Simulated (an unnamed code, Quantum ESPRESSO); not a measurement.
# Charging Ru(0001), 4 layers, one monolayer of N on fcc sites, part 2 of 6

Wanted: the capacitance of Ru(0001), 4 layers, one monolayer of N on fcc sites by the effective screening medium.

Quantum ESPRESSO 7.5; plane-wave DFT, PBE, GBRV ultrasoft pseudopotentials; geometry by the unnamed code with PAW datasets.

So far. Step 2 (Geometry from the unnamed code): The relaxation lowers the energy by 160 meV an atom. Held were the atoms numbered 1 and 2; the forces quoted are those on the free ones.

**3. Self-consistent run: charge -0.0189 e**

ESM with bc3 puts vacuum below and a metal electrode at the cell's upper end, z = c/2, which holds the counter charge and sets the zero of potential. tot_charge counts missing electrons, so a negative value adds electrons. The energies and forces that the log prints for charged cells are not used here.

Level of this step: plane-wave DFT, PBE, GBRV ultrasoft pseudopotentials (Quantum ESPRESSO 7.5).

q0.in reads:

```
&control
  prefix = 'q0'
  outdir = './out'
  pseudo_dir = './pseudo'
  calculation = 'scf'
  tprnfor = .true.
/
&system
  ibrav = 0
  nat = 5
  ntyp = 2
  ecutwfc = 40
  ecutrho = 200
  occupations = 'smearing'
  smearing = 'mv'
  degauss = 0.02
  assume_isolated = 'esm'
  esm_bc = 'bc3'
  tot_charge = -0.0189
/
&electrons
  conv_thr = 1e-08
  mixing_beta = 0.4
  electron_maxstep = 120
  mixing_mode = 'local-TF'
/
ATOMIC_SPECIES
  Ru  101.0700  ru_pbe_v1.2.uspp.F.UPF
  N   14.0070  n_pbe_v1.2.uspp.F.UPF
CELL_PARAMETERS angstrom
  2.69999999998962 0.00000000000000 0.00000000000000
  1.34999999999481 2.33826859020899 0.00000000000000
  0.00000000000000 0.00000000000000 24.41520000000000
ATOMIC_POSITIONS crystal
  Ru  0.666666666667 0.666666666667 -0.027542969246
  Ru  -0.000000000000 -0.000000000000 0.060041814054
  Ru  0.666666666667 0.666666666667 0.146189998615
  Ru  -0.000000000000 -0.000000000000 0.244301787533
  N   0.333333333333 0.333333333333 0.293377367490
K_POINTS automatic
  12 12 1 0 0 0
```

Started as:

```console
> OMP_NUM_THREADS=1 mpirun -n 4 pw.x -nk 4 -in q0.in > q0.out
```

Output:

```text
Program PWSCF v.7.5 starts
[citation notice left out]

     Parallel version (MPI & OpenMP), running on       4 processor cores
     Number of MPI processes:                 4
     Threads/MPI process:                     1

     MPI processes distributed on     1 nodes
[...]
Current dimensions of program PWSCF are:
     Max number of different atomic species (ntypx) = 10
     Max number of k-points (npk) =  40000
     Max angular momentum in pseudopotentials (lmaxx) =  4
     Message from routine setup:
     using ibrav=0 with symmetry is DISCOURAGED, use correct ibrav instead

     K-points division:     npool     =       4
     Subspace diagonalization in iterative solution of the eigenvalue problem:
     a serial algorithm will be used

     G-vector sticks info
     --------------------
     sticks:   dense  smooth     PW     G-vecs:    dense   smooth      PW
     Sum         361     295     91                49851    35519    6677

     Using Slab Decomposition

     bravais-lattice index     =            0
     lattice parameter (alat)  =       5.1023  a.u.
     unit-cell volume          =    1040.1957 (a.u.)^3
     number of atoms/cell      =            5
     number of atomic types    =            2
     number of electrons       =        69.02
     number of Kohn-Sham states=           41
     kinetic-energy cutoff     =      40.0000  Ry
     charge density cutoff     =     200.0000  Ry
     scf convergence threshold =      1.0E-08
     mixing beta               =       0.4000
     number of iterations used =            8  local-TF  mixing
     Exchange-correlation= SLA  PW   PBE  PBE
                           (   1   4   3   4   0   0   0)

     Effective Screening Medium Method
     =================================
     Boundary Conditions: Vacuum-Slab-Metal
     total charge in unit cell        =  -0.0189
     grid points for fit at edges     =        4

     celldm(1)=   5.102261  celldm(2)=   0.000000  celldm(3)=   0.000000
     celldm(4)=   0.000000  celldm(5)=   0.000000  celldm(6)=   0.000000

     crystal axes: (cart. coord. in units of alat)
               a(1) = (   1.000000   0.000000   0.000000 )
               a(2) = (   0.500000   0.866025   0.000000 )
               a(3) = (   0.000000   0.000000   9.042667 )

     reciprocal axes: (cart. coord. in units 2 pi/alat)
               b(1) = (  1.000000 -0.577350  0.000000 )
               b(2) = (  0.000000  1.154701  0.000000 )
               b(3) = (  0.000000  0.000000  0.110587 )

     PseudoPot. # 1 for Ru read from file:
     ./pseudo/ru_pbe_v1.2.uspp.F.UPF
     Pseudo is Ultrasoft + core correction, Zval = 16.0
     Generated by new atomic code, or converted to UPF format
     Using radial grid of  967 points,  6 beta functions with:
                l(1) =   0
                l(2) =   0
                l(3) =   1
                l(4) =   1
                l(5) =   2
                l(6) =   2
     Q(r) pseudized with  8 coefficients,  rinner =    1.300   1.300   1.300
                                                       1.300   1.300

     PseudoPot. # 2 for N  read from file:
     ./pseudo/n_pbe_v1.2.uspp.F.UPF
     Pseudo is Ultrasoft + core correction, Zval =  5.0
     Generated by new atomic code, or converted to UPF format
     Using radial grid of  729 points,  4 beta functions with:
                l(1) =   0
                l(2) =   0
                l(3) =   1
                l(4) =   1
     Q(r) pseudized with  8 coefficients,  rinner =    0.900   0.900   0.900

     atomic species   valence    mass     pseudopotential
     Ru               16.00   101.07000     Ru( 1.00)
     N                 5.00    14.00700     N ( 1.00)

      6 Sym. Ops. (no inversion) found

   Cartesian axes

     site n.     atom                  positions (alat units)
         1        Ru     tau(   1) = (   1.0000000   0.5773503  -0.2490619  )
         2        Ru     tau(   2) = (   0.0000000   0.0000000   0.5429381  )
         3        Ru     tau(   3) = (   1.0000000   0.5773503   1.3219474  )
         4        Ru     tau(   4) = (   0.0000000   0.0000000   2.2091396  )
         5        N      tau(   5) = (   0.5000000   0.2886751   2.6529137  )

     number of k points=    19  Marzari-Vanderbilt smearing, width (Ry)=  0.0200
                       cart. coord. in units 2pi/alat
        k(    1) = (   0.0000000   0.0000000   0.0000000), wk =   0.0138889
        k(    2) = (   0.0000000   0.0962250   0.0000000), wk =   0.0833333
        k(    3) = (   0.0000000   0.1924501   0.0000000), wk =   0.0833333
        k(    4) = (   0.0000000   0.2886751   0.0000000), wk =   0.0833333
        k(    5) = (   0.0000000   0.3849002   0.0000000), wk =   0.0833333
        k(    6) = (   0.0000000   0.4811252   0.0000000), wk =   0.0833333
        k(    7) = (   0.0000000  -0.5773503   0.0000000), wk =   0.0416667
        k(    8) = (   0.0833333   0.1443376   0.0000000), wk =   0.0833333
        k(    9) = (   0.0833333   0.2405626   0.0000000), wk =   0.1666667
        k(   10) = (   0.0833333   0.3367877   0.0000000), wk =   0.1666667
[...]
k(   19) = (   0.3333333  -0.5773503   0.0000000), wk =   0.0277778

     Dense  grid:    49851 G-vectors     FFT dimensions: (  24,  24, 216)

     Smooth grid:    35519 G-vectors     FFT dimensions: (  24,  24, 192)

     Initial potential from superposition of free atoms

     starting charge      64.9999, renormalised to      69.0189

     negative rho (up, down):  3.239E-01 0.000E+00
     Starting wfcs are   56 randomized atomic wfcs

     Self-consistent Calculation

     iteration #  1     ecut=    40.00 Ry     beta= 0.40
     Davidson diagonalization with overlap
     c_bands:  5 eigenvalues not converged
     c_bands:  3 eigenvalues not converged
     ethr =  1.00E-02,  avg # of iterations = 20.4

     negative rho (up, down):  4.649E-01 0.000E+00

     total energy              =    -746.22346630 Ry
     estimated scf accuracy    <     820.77513168 Ry

     iteration #  2     ecut=    40.00 Ry     beta= 0.40
[...]
c_bands:  1 eigenvalues not converged
     c_bands:  4 eigenvalues not converged
     c_bands:  4 eigenvalues not converged
     c_bands:  5 eigenvalues not converged
     c_bands:  4 eigenvalues not converged
[...]
iteration #  9     ecut=    40.00 Ry     beta= 0.40
[...]
negative rho (up, down):  3.261E-01 0.000E+00

[...]
total energy              =    -797.67957650 Ry
     estimated scf accuracy    <      10.96050941 Ry

     iteration # 10     ecut=    40.00 Ry     beta= 0.40
[...]
negative rho (up, down):  3.370E-01 0.000E+00

[...]
total energy              =    -797.91125222 Ry
     estimated scf accuracy    <      30.62330516 Ry

     iteration # 11     ecut=    40.00 Ry     beta= 0.40
[...]
negative rho (up, down):  3.242E-01 0.000E+00

[...]
total energy              =    -796.28809649 Ry
     estimated scf accuracy    <      37.57103961 Ry

     iteration # 12     ecut=    40.00 Ry     beta= 0.40
[...]
negative rho (up, down):  3.248E-01 0.000E+00

[...]
total energy              =    -797.28020851 Ry
     estimated scf accuracy    <       1.58656510 Ry

[... 44 further iterations ...]
     iteration # 57     ecut=    40.00 Ry     beta= 0.40
[...]
negative rho (up, down):  3.182E-01 0.000E+00

[...]
total energy              =    -796.99161021 Ry
     estimated scf accuracy    <       0.00000124 Ry

     iteration # 58     ecut=    40.00 Ry     beta= 0.40
[...]
negative rho (up, down):  3.182E-01 0.000E+00

[...]
total energy              =    -796.99153138 Ry
     estimated scf accuracy    <       0.00000128 Ry

     iteration # 59     ecut=    40.00 Ry     beta= 0.40
[...]
negative rho (up, down):  3.182E-01 0.000E+00

[...]
total energy              =    -796.99152211 Ry
     estimated scf accuracy    <       0.00000026 Ry

     iteration # 60     ecut=    40.00 Ry     beta= 0.40
[...]
negative rho (up, down):  3.182E-01 0.000E+00

[...]
total energy              =    -796.99150939 Ry
     estimated scf accuracy    <       0.00000014 Ry

     iteration # 61     ecut=    40.00 Ry     beta= 0.40
[...]
negative rho (up, down):  3.182E-01 0.000E+00

[...]
total energy              =    -796.99152146 Ry
     estimated scf accuracy    <       0.00000017 Ry

     iteration # 62     ecut=    40.00 Ry     beta= 0.40
[...]
negative rho (up, down):  3.182E-01 0.000E+00

[...]
total energy              =    -796.99149043 Ry
     estimated scf accuracy    <       0.00000008 Ry

     iteration # 63     ecut=    40.00 Ry     beta= 0.40
[...]
negative rho (up, down):  3.182E-01 0.000E+00

[...]
total energy              =    -796.99152042 Ry
     estimated scf accuracy    <       0.00000010 Ry

     iteration # 64     ecut=    40.00 Ry     beta= 0.40
[...]
negative rho (up, down):  3.182E-01 0.000E+00

[...]
total energy              =    -796.99148395 Ry
     estimated scf accuracy    <       0.00000009 Ry

     iteration # 65     ecut=    40.00 Ry     beta= 0.40
[...]
negative rho (up, down):  3.182E-01 0.000E+00

[...]
total energy              =    -796.99145506 Ry
     estimated scf accuracy    <       0.00000007 Ry

     iteration # 66     ecut=    40.00 Ry     beta= 0.40
[...]
negative rho (up, down):  3.182E-01 0.000E+00

[...]
End of self-consistent calculation

          k = 0.0000 0.0000 0.0000 (  4449 PWs)   bands (ev):

   -78.4629 -78.1748 -77.8495 -77.6081 -48.4950 -48.3640 -48.0914 -48.0914
   -47.7486 -47.7257 -47.7257 -47.4464 -47.4087 -47.4087 -47.1532 -47.1532
   -20.3113 -12.2829 -11.4919 -11.0259 -10.6112  -9.4338  -9.4338  -8.2282
    -7.6750  -7.6750  -7.4405  -7.3679  -7.3679  -6.7981  -6.7981  -6.3589
    -6.0800  -6.0800  -5.5026  -5.5026  -4.8617  -4.3425  -4.3425  -4.1381
    -3.7675

          k = 0.0000 0.0962 0.0000 (  4409 PWs)   bands (ev):

   -78.4553 -78.1667 -77.8430 -77.6012 -48.4787 -48.3559 -48.1478 -48.1043
   -47.8255 -47.7392 -47.6953 -47.4803 -47.4287 -47.4199 -47.2017 -47.1648
   -20.2260 -12.0464 -11.3015 -10.8102 -10.3941  -9.7133  -9.3123  -8.3079
    -7.8984  -7.4898  -7.4861  -7.4288  -7.2275  -7.0291  -6.6356  -6.5708
    -6.1566  -6.1467  -5.6228  -5.5393  -5.0381  -4.7274  -4.3667  -3.9909
    -3.7172

          k = 0.0000 0.1925 0.0000 (  4417 PWs)   bands (ev):

   -78.4344 -78.1445 -77.8251 -77.5825 -48.4343 -48.3446 -48.2901 -48.1393
   -47.9755 -47.7757 -47.6744 -47.6038 -47.4530 -47.4505 -47.3270 -47.1966
   -20.0022 -11.4509 -10.9285 -10.3461 -10.1326  -9.7646  -9.0319  -8.5760
    -8.3478  -8.0125  -7.5808  -7.2770  -6.9704  -6.9413  -6.7839  -6.4149
    -6.4057  -6.0142  -5.9524  -5.5071  -5.1490  -4.7529  -4.4279  -3.6139
    -3.3315

          k = 0.0000 0.2887 0.0000 (  4447 PWs)   bands (ev):

   -78.4058 -78.1140 -77.8007 -77.5568 -48.5126 -48.3744 -48.3040 -48.1869
   -48.1647 -47.8252 -47.7692 -47.6690 -47.5270 -47.4922 -47.4366 -47.2398
   -19.7198 -11.3196 -10.6810 -10.1033  -9.8108  -9.4476  -8.8717  -8.8294
    -8.6459  -8.3704  -7.6845  -7.1745  -6.9582  -6.8634  -6.5755  -6.3241
    -5.9791  -5.7410  -5.2754  -5.2368  -5.0304  -4.6717  -4.4275  -3.5213
    -2.7486

          k = 0.0000 0.3849 0.0000 (  4465 PWs)   bands (ev):

   -78.3770 -78.0833 -77.7763 -77.5310 -48.7116 -48.3738 -48.3046 -48.2910
   -48.2342 -47.9078 -47.8741 -47.7301 -47.6119 -47.5337 -47.4674 -47.2826
   -19.4676 -11.6405 -10.6108 -10.3621 -10.0076  -9.5140  -8.9861  -8.8444
    -8.7238  -8.3587  -7.3141  -7.1439  -6.8446  -6.6648  -5.8042  -5.7541
    -5.5489  -5.2084  -4.5764  -4.4434  -4.2855  -4.1975  -4.0061  -3.4208
    -2.2708

          k = 0.0000 0.4811 0.0000 (  4459 PWs)   bands (ev):

   -78.3558 -78.0607 -77.7583 -77.5120 -48.8556 -48.4967 -48.3346 -48.2685
   -48.2623 -47.9886 -47.9096 -47.7998 -47.6423 -47.5640 -47.4788 -47.3138
   -19.3047 -11.8206 -10.8386 -10.6311 -10.2844  -9.6867  -9.3275  -8.9431
    -8.9134  -8.1813  -7.3156  -7.3033  -6.3113  -6.1122  -5.5931  -5.3859
    -4.4580  -4.4443  -3.8507  -3.7267  -3.6511  -3.3191  -3.0974  -2.8503
    -1.8257

[...]
the Fermi energy is    -4.8396 ev

!    total energy              =    -796.99145092 Ry
     estimated scf accuracy    <          8.1E-09 Ry
     smearing contrib. (-TS)   =       0.00117312 Ry
     internal energy E=F+TS    =    -796.99262404 Ry

     The total energy is F=E-TS. E is the sum of the following terms:
     one-electron contribution =  -77846.07638531 Ry
     hartree contribution      =   38904.12318247 Ry
     xc contribution           =    -108.87884049 Ry
     ewald contribution        =   38253.83941930 Ry

     convergence has been achieved in  66 iterations

     negative rho (up, down):  3.182E-01 0.000E+00

     Forces acting on atoms (cartesian axes, Ry/au):

     atom    1 type  1   force =     0.00000000    0.00000000    0.02772734
     atom    2 type  1   force =     0.00000000    0.00000000   -0.02638577
     atom    3 type  1   force =     0.00000000    0.00000000   -0.00118281
     atom    4 type  1   force =     0.00000000    0.00000000   -0.00455630
     atom    5 type  2   force =     0.00000000    0.00000000    0.00467886

     Total force =     0.038847     Total SCF correction =     0.001038

[...]
=------------------------------------------------------------------------------=
   JOB DONE.
=------------------------------------------------------------------------------=
[...]
```

Numbers from this step:

```
Fermi energy                                                   : -4.840 eV
vacuum line at the lower end of the cell, over the Fermi level : 5.095 eV
slope of the potential above                                   : -0.5431 eV/Å
vacuum line at the upper end of the cell, over the Fermi level : 4.839 eV
```

The potential energy, planar mean oscillates, so the rows of the table below give means over windows of 1 Å about each position, cut where the curve ends. Its maxima inside the range that stand out by 2 % of the span (Å: eV): 0.3: -1.97, 2.5: -2.40, 4.8: -0.00301, 6.8: -10.1, 8.7: 6.58. Its minima: -0.7: -48.8, 1.5: -49.3, 3.6: -48.6, 6.0: -49.8, 7.1: -12.3.

Electrostatic potential energy of an electron; zero at the Fermi level. The potential energy, planar mean by z; means over each step:

```
z (Å)  potential energy, planar mean (eV)
  -12                                5.10
  -11                                5.10
  -10                                5.10
   -9                                5.10
   -8                                5.10
   -7                                5.10
   -6                                5.10
   -5                                5.09
   -4                                5.08
   -3                                4.86
   -2                                2.13
   -1                               -28.4
    0                               -13.7
    1                               -23.2
    2                               -20.2
    3                               -18.4
    4                               -24.4
    5                               -4.47
    6                               -36.6
    7                               -10.7
    8                                4.10
    9                                6.49
   10                                6.03
   11                                5.49
   12                                5.06
```

The run needed 66 iterations to bring the estimated error under 1e-08 Ry.

Inside the slab this potential holds the local part of the pseudopotentials, which can be repulsive at the nuclei; only its value in the vacuum has a meaning of its own.

Gauss's law asks for a slope of 180.95 q/A = -0.542 eV/Å in the gap; the run gives -0.543.

(Continued in part 3 of 6.)

[Logs are printed without paths, hosts, clocks, repeated set-up lines and the standing remarks that a program may print on its own settings, such as how far it seeks lower states.]

[Hosts, paths, dates, database ids (printed as entryN), source tags and the programs' standing remarks are cut or masked in the printed files.]

[Maps of the electrostatic potential energy from the unnamed code leave out the sawtooth potential of an applied field or a dipole correction, so their vacuum need not be flat; planar profiles and work functions include it.]
